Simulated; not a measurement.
# Quasiparticle gap of Sb (honeycomb multilayer), part 2 of 2

How far does one-shot GW move the PBE gap of Sb (honeycomb multilayer)?

PBE, then G0W0 on it, plane waves, PAW. Known limits of the many-body steps: not at the basis limit; coarse mesh for a sheet; no spin-orbit coupling.

So far. Step 2 (The PBE band structure): The gap is indirect, with the least direct gap 0.44 eV higher. Step 3 (The quasiparticle correction): The gap on the mesh goes from 0.75 eV to 0.60 eV, a correction of −0.15 eV. Between the two edge states, bare exchange in place of the xc potential would open the gap by 3.52 eV, and correlation takes back 3.66 eV. The start differs from the 0.66 eV found before because this mesh misses an edge.

### 3. The quasiparticle correction (continued)

Level of this step: G0W0 on PBE, plane waves, PAW; PAW set soft_1.

How the two edges are built up, in eV (the quasiparticle level is the starting level plus Σx plus Σc less Vxc):

| run | edge | start | Σx | Σc | Vxc | Z | QP |
| --- | --- | --- | --- | --- | --- | --- | --- |
| G0W0 | valence top | -4.51 | -12.30 | 0.43 | -11.94 | 0.73 | -4.44 |
| G0W0 | conduction bottom | -3.76 | -7.31 | -3.24 | -10.47 | 0.74 | -3.84 |

The mesh misses an edge: the PBE gap is 0.75 eV on it and 0.66 eV over path and its own mesh together. Taking the shift of −0.15 eV as rigid gives 0.51 eV for the zone.

### 4. What spin-orbit coupling does to the gap

Spin-orbit coupling can split or shift the edges; a non-collinear run measures by how much.

This step: DFT, PBE with spin-orbit coupling, plane waves, PAW; PAW set soft_1.

Input file input.yaml:

```yaml
crystal:
  lattice:
    - [4.0788633379, 0.0, 0.0]
    - [-2.0394316689, 3.5323992692, 0.0]
    - [0.0, 0.0, 49.1]
  atoms:
    - { symbol: Sb, position: [0.3333333333, 0.6666666667, 0.4016049254] }
    - { symbol: Sb, position: [0.6666666667, 0.3333333333, 0.3681037913] }
    - { symbol: Sb, position: [0.6666666667, 0.3333333333, 0.5167586587] }
    - { symbol: Sb, position: [0.3333333333, 0.6666666667, 0.4832413413] }
    - { symbol: Sb, position: [0.3333333333, 0.6666666667, 0.6318962087] }
    - { symbol: Sb, position: [0.6666666667, 0.3333333333, 0.5983950746] }
  periodic: [true, true, false]
kpoints:
  mp_grid: { grid: [6, 6, 1] }
  band_path:
    path:
      - [0.0, 0.0, 0.0]
      - [0.5, 0.0, 0.0]
      - [0.3333333333, 0.3333333333, 0.0]
      - [0.0666666667, 0.0666666667, 0.0]
      - [0.0, 0.3333333333, 0.0]
      - [0.25, 0.0, 0.0]
    npoints: 1
hamiltonian:
  xc: pbe
  pseudopotentials: { kind: paw_fr, paw: { folder: soft_1 } }
scf:
  occupations: { method: fermi_dirac, width: 0.02 }
  n_extra_bands: 12
magnetization:
  noncollinear: true
  spin_orbit: true
output:
  eigenvalues: true
  write_density: true
  write_potential: true
  elf: true
  volumetric_format: npy
```

Run with:

```sh
dft run input.yaml --threads 4 --pin off --max-ram 17510MiB --backend cpu --events-out ev --progress --plain --runs-dir out
```

Numbers of over 12 decimals in the logs are rounded to 6 here.

The log of the run:

```text
[...]
non-collinear run that drives no moment, with spin-orbit: no starting moment large enough to seed its density (crystal.atoms[].spin), no starting occupations that ask for one, no magnetisation constraint and no magnetic field, so the semilocal B_xc is pinned to zero
Crystal: 6 atoms, lattice volume = 707.441 Å³
Basis set: ecut = 420 eV, 13773 PW (Γ)
Bands: 102, of which v1, the nominal top of the filled ones, is band 90 counted from 1 (89 counted from 0)
Symmetry: 12 space group operations + 12 with time reversal
[...]
k-points: 7 of 36
Projection manifold: j_resolved (fully-relativistic pseudo-atomic orbitals)
[...]
SCF iter   1: F=—  HF=-38921.412202 eV  |F-HF|=—  |Δ(HF+E_count)|=         —  Δρ=9.76e-3  dr2=7.23e-1  dr2_m=0.00e0 (ungated)  ethr=7.96e-4  |M|=0.00e0 ∫|m|=0.00e0 μB  |m|>n=0.0e0 m-floor=0.0e0 τ_xc=0.0e0  β_m=0.30  ⟨swp⟩=2.0  Hψ=2541  notcnv=0
[...]
spin=Noncollinear: Resta preconditioning applied to the charge; magnetization (m_x, m_y, m_z) channels mix plain (no charge-response kernel on spin).
SCF iter   2: F=—  HF=-38921.364175 eV  |F-HF|=—  |Δ(HF+E_count)|=   4.80e-2  Δρ=7.15e-3  dr2=3.88e-1  dr2_m=0.00e0 (ungated)  ethr=7.96e-4  |M|=0.00e0 ∫|m|=0.00e0 μB  |m|>n=0.0e0 m-floor=0.0e0 τ_xc=0.0e0  β_m=0.65  ⟨swp⟩=2.0  Hψ=425  notcnv=0
[...]
SCF iter   9: F=-38921.324537 eV  HF=-38921.324537 eV  |F-HF|=9.39e-9  |Δ(HF+E_count)|=   3.45e-7  Δρ=1.10e-6  dr2=1.20e-8  dr2_m=0.00e0 (ungated)  ethr=1.11e-10  |M|=0.00e0 ∫|m|=0.00e0 μB  |m|>n=0.0e0 m-floor=0.0e0 τ_xc=0.0e0  ⟨swp⟩=8.0  Hψ=1455  notcnv=0
SCF 1 converged in 9 iterations: F = -38921.324537 eV  dr2 = 1.20e-8
[...]
SCF converged after 9 iterations
Magnetization: |M| = 0.0000 μB,  M = (+0.0000, +0.0000, +0.0000) μB
Absolute magnetization: 0.0000 μB (∫|m|)
  site 0: m = (+0.0000, +0.0000, +0.0000) μB, |m| = 0.0000 μB  (R = 1.18 Å)
  site 1: m = (+0.0000, +0.0000, +0.0000) μB, |m| = 0.0000 μB  (R = 1.18 Å)
  site 2: m = (+0.0000, +0.0000, +0.0000) μB, |m| = 0.0000 μB  (R = 1.19 Å)
  site 3: m = (+0.0000, +0.0000, +0.0000) μB, |m| = 0.0000 μB  (R = 1.19 Å)
  site 4: m = (+0.0000, +0.0000, +0.0000) μB, |m| = 0.0000 μB  (R = 1.18 Å)
  site 5: m = (+0.0000, +0.0000, +0.0000) μB, |m| = 0.0000 μB  (R = 1.18 Å)
Free energy (F): -38921.324537 eV
[...]
Internal energy: -38921.324537 eV  (E = F + TS)
E sigma→0 (E₀):  -38921.324537 eV
Entropy (-TS):   -0.000000 eV (-0.000 meV/atom)
Fermi energy:    -4.193441 eV
[...]
--- Band table (eV; the first three rows and the last of 7) ---
  k-point 0: bands = [... 86 lower, -4.4706, -4.4706, -4.4416, -4.4416, -3.3221, -3.3221, -2.9934, -2.9934, ... 8 higher]
  k-point 1: bands = [... 86 lower, -5.1291, -5.1291, -4.5510, -4.5510, -3.1920, -3.1920, -2.9956, -2.9956, ... 8 higher]
  k-point 2: bands = [... 86 lower, -5.6212, -5.6212, -5.2316, -5.2316, -3.9170, -3.9170, -3.5071, -3.5071, ... 8 higher]
  k-point 6: bands = [... 86 lower, -6.4144, -6.4144, -6.2165, -6.2165, -3.7343, -3.7343, -3.4075, -3.4075, ... 8 higher]
```

Run time: 72 s. Hardware: 4 threads of Arm Neoverse V1, shared host; peak memory 3.7 GiB; 4.8 min of CPU time.

This step gave:

```yaml
gap: 0.5246 eV
valence_top_at: Γ
conduction_bottom_at: k = (0.000, 0.333, 0.000)
least_direct_gap: 1.062 eV
cell_height: 49.10 Å
thickness_between_outer_atoms: 12.95 Å
ionisation_potential_top_face: 4.441 eV
electron_affinity_top_face: 3.917 eV
```

The gap stands −0.14 eV against PBE.

With spin-orbit coupling the PBE gap goes from 0.661 eV to 0.525 eV, a change of −0.137 eV, read at the same corners and edge points and on the mesh. Added to the G0W0 gap, 0.512 eV (0.604 eV on the mesh, less 0.092 eV for edges off it), it gives 0.375 eV.

### 5. What came out

```yaml
pbe_gap: 0.66 eV, indirect
g0w0_gap_on_the_mesh: 0.60 eV, from k = Γ to k = (0.000, 0.333, 0.000)
g0w0_gap_over_the_zone_rigid_shift: 0.51 eV
with_the_spin_orbit_change: 0.38 eV
gw_settings: 3×3×1 mesh, 841 empty bands, screening to 65 eV, PAW set soft_1 files
known_limits: not at the basis limit; coarse mesh for a sheet
```

G0W0 changes the gap by −0.15 eV, from 0.75 eV to 0.60 eV on the mesh: the valence edge shifts by +0.07 eV and the conduction edge by −0.08 eV on the run's own scale; in a sheet such absolute shifts are far from their band limit. Z is 0.73 and 0.74 at the edges, as usual for well-defined quasiparticles. The GW step took 3.9 min, about 21 times the 11 s of the PBE step. The run is at finite bands, cutoff and mesh; with a second rung (391 bands and 36 eV gave 0.50 eV, 886 bands and 65 eV 0.60 eV), a line in one over the bands estimates the limit at 0.69 eV on this mesh. The mesh in the plane is coarse for a sheet; gap and any exciton binding can still move on denser ones.

[Paths, hosts, dates, memory and timing lines, banners, echoed tables and standing remarks are left out of the program output.]

[Logs are printed without paths, hosts, clocks, repeated set-up lines and the standing remarks that a program may print on its own settings, such as how far it seeks lower states.]

[Runs of the session that timed out or met a known fault of the program may be left out.]

[Cells called generated may have been cut or substituted from an entry of the Crystallography Open Database or the Materials Project.]

[Hosts, paths, dates, database ids (printed as entryN), source tags and the programs' standing remarks are cut or masked in the printed files.]
